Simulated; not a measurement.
**What do other settings change for random rock-salt alloy of CaS and PbS (64 atoms)?**

The cell holds 64 atoms: 24 Pb, 32 S and 8 Ca. Its edges and angles: a = 11.749 Å, b = 11.749 Å, c = 11.749 Å, α = 90.0°, β = 90.0°, γ = 90.0°. It derives from CaS (rock-salt) and PbS, repeated 2×2×2. Rock-salt CaS, 2 x 2 x 2 conventional cells, 24 of 32 Ca sites given to Pb at random (x = 0.750), lattice by Vegard's rule (a = 5.875 Å); not relaxed, displaced by a Gaussian of 0.02 Å.

Geometry: as in the input.

Reference run: Kohn-Sham DFT, PBE, PAW (set soft_2), plane waves, cutoff 420 eV, Γ point, gaussian smearing of 0.05 eV.

```
r.m.s. force component                           : 0.2067 eV/Å
pressure                                         : 3.896 GPa
gap (highest filled to lowest empty level) : 0.7693 eV
SCF cycles                                       : 9
time                                             : 48 s on 4 threads of Arm Neoverse V2, shared host
```

Variants, in no order:
A. functional PBEsol
B. norm-conserving potentials (925 eV)
C. k-mesh 2×2×2
D. support functions low

Q: Order the variants from the smallest to the largest r.m.s. change of the forces.

D, B, A, C.

| variant | Δ force, r.m.s. (meV/Å) | share of r.m.s. force (%) |
| --- | --- | --- |
| D. support functions low | 0.703 | 0.34 |
| B. norm-conserving potentials (925 eV) | 1.16 | 0.561 |
| A. functional PBEsol | 30.8 | 14.9 |
| C. k-mesh 2×2×2 | 74.4 | 36.0 |

[Logs are printed without paths, hosts, clocks, repeated set-up lines and the standing remarks that a program may print on its own settings, such as how far it seeks lower states.]

[Hosts, paths, dates, database ids (printed as entryN), source tags and the programs' standing remarks are cut or masked in the printed files.]
